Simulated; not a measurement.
## WO2 monolayer (2H) under uniaxial strain along a, the zigzag direction, with the width clamped

Wanted: the shifts of the zone-centre modes of WO2 monolayer (2H) with strain.

Program: an electronic-structure code. Level of theory: DFT LDA, scalar-relativistic, plane waves, PAW; PAW set soft_1. Results are calculated unless marked as measured.

Report form: the programs' logs are mostly left out.

### Step 1. The structure

The cell holds 3 atoms: 1 W and 2 O. Its edges and angles: a = 2.820 Å, b = 2.820 Å, c = 28.700 Å, α = 90.0°, β = 90.0°, γ = 120.0°. Vacuum lies along c. The height across the vacuum is the one that the program set for its solve, not the one typed.

### Step 2. Relaxation

The cell and atoms are relaxed, since residual forces and stress would shift the frequencies. The program lengthens the typed cell of 20.0 Å along the normal to 28.7 Å, as its cut-off of the electrostatics needs, and moves no atom.

input.yaml reads:

```yaml
crystal:
  lattice:
    - [2.82, 0.0, 0.0]
    - [-1.41, 2.44219, 0.0]
    - [0.0, 0.0, 20.0]
  atoms:
    - { symbol: W, position: [0.333333, 0.666667, 0.5] }
    - { symbol: O, position: [0.666667, 0.333333, 0.56125] }
    - { symbol: O, position: [0.666667, 0.333333, 0.43875] }
  periodic: [true, true, false]
kpoints:
  mp_grid: { grid: [12, 12, 1] }
hamiltonian:
  xc: lda
  pseudopotentials: { kind: paw, paw: { folder: soft_1 }, xc_functional: pbe }
scf:
  occupations: { method: gaussian, width: 0.02 }
output:
  forces: true
  stress: true
  eigenvalues: true
relax:
  adjacent_minimum: "off"
  f_tol: 0.005
  max_steps: 80
  cell: { stress_2d_tol: 0.02 }
```

Launch:

```bash
$ dft run input.yaml --threads 4 --pin off --max-ram 16384MiB --backend cpu --events-out ev --progress --plain --runs-dir out
```

Run time: 13 s. Hardware: 4 threads of Arm Neoverse V2, shared host; peak memory 0.44 GiB.

The steps of the relaxation:

```csv
step,energy less that of the first step (eV),largest force component (eV/Å),volume (Å³)
1,0.0000,0.5017,197.66
2,-0.0240,0.1478,192.66
3,-0.0254,0.0494,194.06
4,-0.0256,0.0013,193.92
5*,-0.0234,0.0020,193.92
6,-0.0234,0.0010,193.85
7*,-0.0234,0.0010,193.85
```

Relaxation steps marked * repeat the geometry before them on a plane-wave basis chosen anew for their cell, so energy and pressure can jump there.

Forces are held to the 12 operations that the run works with; a distortion that breaks them can't arise in this run.

```csv
cell as run,before,after,change
a (Å),2.820,2.793,-1.0 %
b (Å),2.820,2.793,-1.0 %
```

The relaxed structure:

```xyz
3
Lattice="2.7927 0.0000 0.0000 -1.3964 2.4186 0.0000 0.0000 0.0000 28.7000" Properties=species:S:1:pos:R:3
W     0.0000    1.6124   10.0000
O     1.3964    0.8062   11.2160
O     1.3964    0.8062    8.7840
```

This step gave:

```
gap on the k-mesh : 1.409 eV
area per atom     : 2.251 Å²
```

The relaxation ends with a largest force component of 0.0010 eV/Å.

### Step 3. Tight relaxation

Phonons need small forces and stress, so the relaxation is finished with tight tolerances on 12×12×1 k points.

input.yaml, the sections that differ from step 2:

```yaml
crystal:
  lattice:
    - [2.7927317448, 0.0, 0.0]
    - [-1.3963658724, 2.418576637, 0.0]
    - [0.0, 0.0, 28.7]
  atoms:
    - { symbol: W, position: [0.3333333333, 0.6666666667, 0.3484320557] }
    - { symbol: O, position: [0.6666666667, 0.3333333333, 0.3908030299] }
    - { symbol: O, position: [0.6666666667, 0.3333333333, 0.3060610816] }
  periodic: [true, true, false]
scf:
  occupations: { method: fixed }
relax:
  adjacent_minimum: "off"
  f_tol: 0.001
  max_steps: 60
  cell: { stress_2d_tol: 0.002 }
# kpoints, hamiltonian, output: as in step 2
```

Run time: 7.7 s. Hardware: 4 threads; peak memory 0.43 GiB; 29 s of CPU time.

Little changed from the start: no atom moved by 0.005 Å and no cell edge by 0.1 %.

The largest force component left is 0.0032 meV/Å, within the tolerances set.

### Step 4. Zone-centre response at rest

Phonons follow from the second derivative of the energy, found here by linear response.

The modes at rest are the reference of the series.

input.yaml, the sections that differ from step 3:

```yaml
crystal:
  lattice:
    - [2.7927259918, 0.0, 0.0]
    - [-1.3963629959, 2.4185716547, 0.0]
    - [0.0, 0.0, 28.7]
  atoms:
    - { symbol: W, position: [0.3333333333, 0.6666666667, 0.3484320557] }
    - { symbol: O, position: [0.6666666667, 0.3333333333, 0.3908042388] }
    - { symbol: O, position: [0.6666666667, 0.3333333333, 0.3060598727] }
  periodic: [true, true, false]
output:
  eigenvalues: true
phonons:
  method: dfpt
# kpoints, hamiltonian, scf: as in step 3
# relax: removed
```

Wall time 23 s (4 threads); peak memory 0.73 GiB; 88 s of CPU time.

Numbers from this step:

```
sum-rule residual before enforcement                    : 1.43e-4 eV/Å²
point group                                             : -6m2
highest optical mode at the zone centre (no LO-TO term) : 729.4 cm⁻¹
lowest optical zone-centre mode                         : 502.0 cm⁻¹
```

Without the LO-TO term. Patterns of degenerate modes are one choice out of their space. The modes at Γ (shares of kinetic energy by element, %):

| mode | frequency (cm⁻¹) | symmetry | W % | O % |
| --- | --- | --- | --- | --- |
| 1 | 0.0 | acoustic | 85 | 15 |
| 2 | 0.0 | acoustic | 85 | 15 |
| 3 | 0.0 | acoustic | 85 | 15 |
| 4 | 502.0 | E'' | 0 | 100 |
| 5 | 502.0 | E'' | 0 | 100 |
| 6 | 510.5 | E' | 15 | 85 |
| 7 | 510.5 | E' | 15 | 85 |
| 8 | 721.2 | A2'' | 15 | 85 |
| 9 | 729.4 | A1' | 0 | 100 |

Displacements in mode 5 (502.0 cm⁻¹), the largest set to 1:
```
W1   0.00  0.00  0.00
O2   0.03  1.00  0.00
O3  -0.03 -1.00  0.00
```

Displacements in mode 9 (729.4 cm⁻¹), the largest set to 1:
```
W1   0.00  0.00  0.00
O2   0.00  0.00  1.00
O3   0.00  0.00 -1.00
```

Before it was imposed, the acoustic sum rule was missed by 1.4e-4 eV/Å². Small misses are needed for a sound result but don't prove that mesh and cutoff are converged. The lowest optical mode is real, 502 cm⁻¹.

### Step 5. A member of the series: uniaxial strain of +5 % along a, the zigzag direction, with the width clamped

The cell takes a uniaxial strain of +5 % along a, the zigzag direction, with the width clamped. The cell is held, and the atoms relax in it.

input.yaml, the sections that differ from step 4:

```yaml
crystal:
  lattice:
    - [2.9323622913, 0.0, 0.0]
    - [-1.4661811457, 2.4185716547, 0.0]
    - [0.0, 0.0, 28.7]
  atoms:
    - { symbol: W, position: [0.3324240221, 0.6648480443, 0.3484320557] }
    - { symbol: O, position: [0.6671213222, 0.3342426445, 0.3902744998] }
    - { symbol: O, position: [0.6671213222, 0.3342426445, 0.3065896116] }
  periodic: [true, true, false]
scf:
  occupations: { method: gaussian, width: 0.02 }
output:
  forces: true
  stress: true
  eigenvalues: true
relax:
  adjacent_minimum: "off"
  f_tol: 0.001
  max_steps: 60
# kpoints, hamiltonian: as in step 4
# phonons: removed
```

Run time: 16 s. Hardware: 4 threads; peak memory 0.5 GiB; 61 s of CPU time.

Hardly anything moved in the relaxation; the energy changed by under 0.2 meV an atom.

This step gave:

- gap on the k-mesh: 0.8071 eV
- area per atom: 2.364 Å²

The largest force component left is 0.47 meV/Å.

### Step 6. Modes of this member: uniaxial strain of +5 % along a, the zigzag direction, with the width clamped

The zone-centre modes follow for uniaxial strain of +5 % along a, the zigzag direction, with the width clamped.

input.yaml, the sections that differ from step 5:

```yaml
crystal:
  lattice:
    - [2.9323622913, 0.0, 0.0]
    - [-1.4661811457, 2.4185716547, 0.0]
    - [0.0, 0.0, 28.7]
  atoms:
    - { symbol: W, position: [0.3322633522, 0.6645267045, 0.3484320557] }
    - { symbol: O, position: [0.6672016571, 0.3344033144, 0.3901516995] }
    - { symbol: O, position: [0.6672016571, 0.3344033144, 0.3067124119] }
  periodic: [true, true, false]
scf:
  occupations: { method: fixed }
output:
  eigenvalues: true
phonons:
  method: dfpt
# kpoints, hamiltonian: as in step 5
# relax: removed
```

It took 31 s on 4 threads; peak memory 0.75 GiB.

This step gave:

* sum-rule residual before enforcement: 1.48e-4 eV/Å²
* point group: mm2
* highest optical mode at the zone centre (no LO-TO term): 722.6 cm⁻¹
* lowest optical zone-centre mode: 458.4 cm⁻¹

Without the LO-TO term. Patterns of degenerate modes are one choice out of their space. Modes at Γ, with each element's share of the kinetic energy:

| mode | frequency (cm⁻¹) | symmetry | W % | O % |
| --- | --- | --- | --- | --- |
| 1 | 0.0 | acoustic | 85 | 15 |
| 2 | 0.0 | acoustic | 85 | 15 |
| 3 | 0.0 | acoustic | 85 | 15 |
| 4 | 458.4 | B2 | 15 | 85 |
| 5 | 461.7 | A2 | 0 | 100 |
| 6 | 479.8 | B1 | 0 | 100 |
| 7 | 489.2 | A1 | 15 | 85 |
| 8 | 685.7 | B1 | 15 | 85 |
| 9 | 722.6 | A1 | 0 | 100 |

Displacements in mode 4 (458.4 cm⁻¹), the largest set to 1:
```
W1  -0.17  0.00  0.00
O2   1.00  0.00  0.00
O3   1.00  0.00  0.00
```

Displacements in mode 6 (479.8 cm⁻¹), the largest set to 1:
```
W1   0.00  0.00 -0.02
O2   0.00 -1.00  0.13
O3   0.00  1.00  0.13
```

The lowest optical mode is real, 458 cm⁻¹, and the highest lies at 722.6 cm⁻¹.

### Step 7. A member of the series: uniaxial strain of -3 % along a, the zigzag direction, with the width clamped

The cell takes a uniaxial strain of -3 % along a, the zigzag direction, with the width clamped. The cell is held, and the atoms relax in it.

input.yaml, the sections that differ from step 6:

```yaml
crystal:
  lattice:
    - [2.7089442121, 0.0, 0.0]
    - [-1.354472106, 2.4185716547, 0.0]
    - [0.0, 0.0, 28.7]
  atoms:
    - { symbol: W, position: [0.3339253341, 0.6678506681, 0.3484320557] }
    - { symbol: O, position: [0.6663706663, 0.3327413326, 0.391092182] }
    - { symbol: O, position: [0.6663706663, 0.3327413326, 0.3057719294] }
  periodic: [true, true, false]
scf:
  occupations: { method: gaussian, width: 0.02 }
output:
  forces: true
  stress: true
  eigenvalues: true
relax:
  adjacent_minimum: "off"
  f_tol: 0.001
  max_steps: 60
# kpoints, hamiltonian: as in step 6
# phonons: removed
```

The job ended after 15 s (4 threads; peak memory 0.48 GiB).

Relaxation path:

```csv
step,energy less that of the first step (eV),largest force component (eV/Å)
1,0.0000,0.1391
2,-0.0007,0.0266
3,-0.0007,0.0120
4,-0.0007,0.0000
5,-0.0007,0.0001
```

The run keeps the 4 symmetry operations that it works with, so distortions that break them were not tested.

Numbers from this step:

* gap on the k-mesh: 1.871 eV
* area per atom: 2.184 Å²

The largest force component left is 0.051 meV/Å.

### Step 8. Zone-centre modes of the member: uniaxial strain of -3 % along a, the zigzag direction, with the width clamped

The zone-centre modes follow for uniaxial strain of -3 % along a, the zigzag direction, with the width clamped.

input.yaml, the sections that differ from step 7:

```yaml
crystal:
  lattice:
    - [2.7089442121, 0.0, 0.0]
    - [-1.354472106, 2.4185716547, 0.0]
    - [0.0, 0.0, 28.7]
  atoms:
    - { symbol: W, position: [0.334250557, 0.668501114, 0.3484320557] }
    - { symbol: O, position: [0.6662080548, 0.3324161097, 0.3912416971] }
    - { symbol: O, position: [0.6662080548, 0.3324161097, 0.3056224143] }
  periodic: [true, true, false]
scf:
  occupations: { method: fixed }
output:
  eigenvalues: true
phonons:
  method: dfpt
# kpoints, hamiltonian: as in step 7
# relax: removed
```

It took 29 s on 4 threads; peak memory 0.72 GiB; 1.9 min of CPU time.

Numbers from this step:

- sum-rule residual before enforcement: 1.90e-4 eV/Å²
- highest optical mode at the zone centre (no LO-TO term): 744.4 cm⁻¹
- lowest optical zone-centre mode: 509.8 cm⁻¹

Without the LO-TO term. Patterns of degenerate modes are one choice out of their space. The modes at Γ (shares of kinetic energy by element, %):

| mode | frequency (cm⁻¹) | symmetry | W % | O % |
| --- | --- | --- | --- | --- |
| 1 | 0.0 | acoustic | 85 | 15 |
| 2 | 0.0 | acoustic | 85 | 15 |
| 3 | 0.0 | acoustic | 85 | 15 |
| 4 | 509.8 | B1 | 0 | 100 |
| 5 | 520.5 | A1 | 15 | 85 |
| 6 | 522.0 | A2 | 0 | 100 |
| 7 | 537.3 | B2 | 15 | 85 |
| 8 | 734.9 | A1 | 0 | 100 |
| 9 | 744.4 | B1 | 15 | 85 |

The lowest optical mode is real, 510 cm⁻¹, and the highest lies at 744.4 cm⁻¹.

For the highest optical mode at the zone centre (no LO-TO term), step 4 gave 729 cm⁻¹; this run, with strain -3 %, gives 744 cm⁻¹ (+2 %).

### Step 9. The series together

The members are set side by side, also those not shown above.

Energies are extrapolated to zero smearing, and E0 is that at rest; the cell is clamped and the atoms are relaxed. State of the crystal along the series:

| strain (%) | E - E0 (meV/atom) | gap on mesh (eV) |
| --- | --- | --- |
| -3 | 19.3 | 1.871 |
| -2 | 8.391 | 1.707 |
| -1 | 2.05 | 1.553 |
| 0 | 0 | 1.409 |
| 1 | 1.967 | 1.273 |
| 2 | 7.675 | 1.145 |
| 3 | 16.92 | 1.026 |
| 4 | 29.41 | 0.9131 |
| 5 | 44.96 | 0.8071 |

Optical modes are counted from below at rest and tracked from member to member by their patterns, and modes that stay within 0.3 cm⁻¹ of each other stand once; labels, where given, are those at rest, then, where named, those of the strained cell; the cell is clamped and the atoms are relaxed. Optical modes along the series:

| strain (%) | optical mode 1 E'' to A2 single part (cm⁻¹) | optical mode 2 E'' single part (cm⁻¹) | optical mode 3 E' single part (cm⁻¹) | optical mode 4 E' to A1 single part (cm⁻¹) | optical mode 5 A2'' (cm⁻¹) | optical mode 6 A1' to A1 (cm⁻¹) |
| --- | --- | --- | --- | --- | --- | --- |
| -3 | 522 | 509.8 | 537.3 | 520.5 | 744.4 | 734.9 |
| -2 | 515.6 | 507.6 | 528.8 | 517.4 | 736.6 | 732.9 |
| -1 | 509 | 505 | 519.8 | 514.1 | 728.9 | 731.1 |
| 0 | 502 | 502 | 510.5 | 510.5 | 721.2 | 729.4 |
| 1 | 494.6 | 498.4 | 500.8 | 506.7 | 713.7 | 727.8 |
| 2 | 486.9 | 494.4 | 490.7 | 502.6 | 706.4 | 726.4 |
| 3 | 478.8 | 490 | 480.2 | 498.3 | 699.2 | 725 |
| 4 | 470.4 | 485.1 | 469.5 | 493.9 | 692.3 | 723.7 |
| 5 | 461.7 | 479.8 | 458.4 | 489.2 | 685.7 | 722.6 |

Value and slope at zero strain of a cubic (a lower polynomial where under five rows exist) through the rows within 2 % of rest. Slopes at rest:

```csv
mode,frequency (cm⁻¹),shift per percent of strain (cm⁻¹)
optical mode 1 E'' to A2 single part,502,-7.2
optical mode 2 E'' single part,502,-3.31
optical mode 3 E' single part,510.5,-9.54
optical mode 4 E' to A1 single part,510.5,-3.72
optical mode 5 A2'',721.2,-7.6
optical mode 6 A1' to A1,729.4,-1.65
```

### Step 10. What came out

```yaml
members: 9
highest_optical_mode_at_the_zone_centre_no_lo_to_term_at_rest: 729.4 cm⁻¹
optical_mode_3_e_single_part_shift_per_percent: -9.54 cm⁻¹
optical_mode_4_e_to_a1_single_part_shift_per_percent: -3.72 cm⁻¹
optical_mode_5_a2_shift_per_percent: -7.60 cm⁻¹
optical_mode_6_a1_to_a1_shift_per_percent: -1.65 cm⁻¹
```

What this shows: The strain lowers the symmetry: the level at 510.5 cm⁻¹ splits, into 458.4 and 489.2 cm⁻¹ at +5 %. The fastest shift in the table of slopes is -9.5 cm⁻¹ for each percent (optical mode 3 E' single part). The width is clamped, so the contraction across the strain that a free sheet shows is left out. These are harmonic frequencies at zero temperature: anharmonic shifts, linewidths and thermal expansion are left out. Spin-orbit coupling is left out, which can matter for the heavy elements here. The starting cell was built on a prototype and not taken from a measurement. The PAW files were made for PBE; the program adapts parts of them to the functional of the run, but their partial waves stay those of PBE, an approximation that was not tested in this session. Only the zone centre was solved, so an instability at another wavevector cannot show here. In a sheet the LO-TO splitting vanishes at the zone centre, so no such term is missing here.

[Logs are printed without paths, hosts, clocks, repeated set-up lines and the standing remarks that a program may print on its own settings, such as how far it seeks lower states.]

[Hosts, paths, dates, database ids (printed as entryN), source tags and the programs' standing remarks are cut or masked in the printed files.]
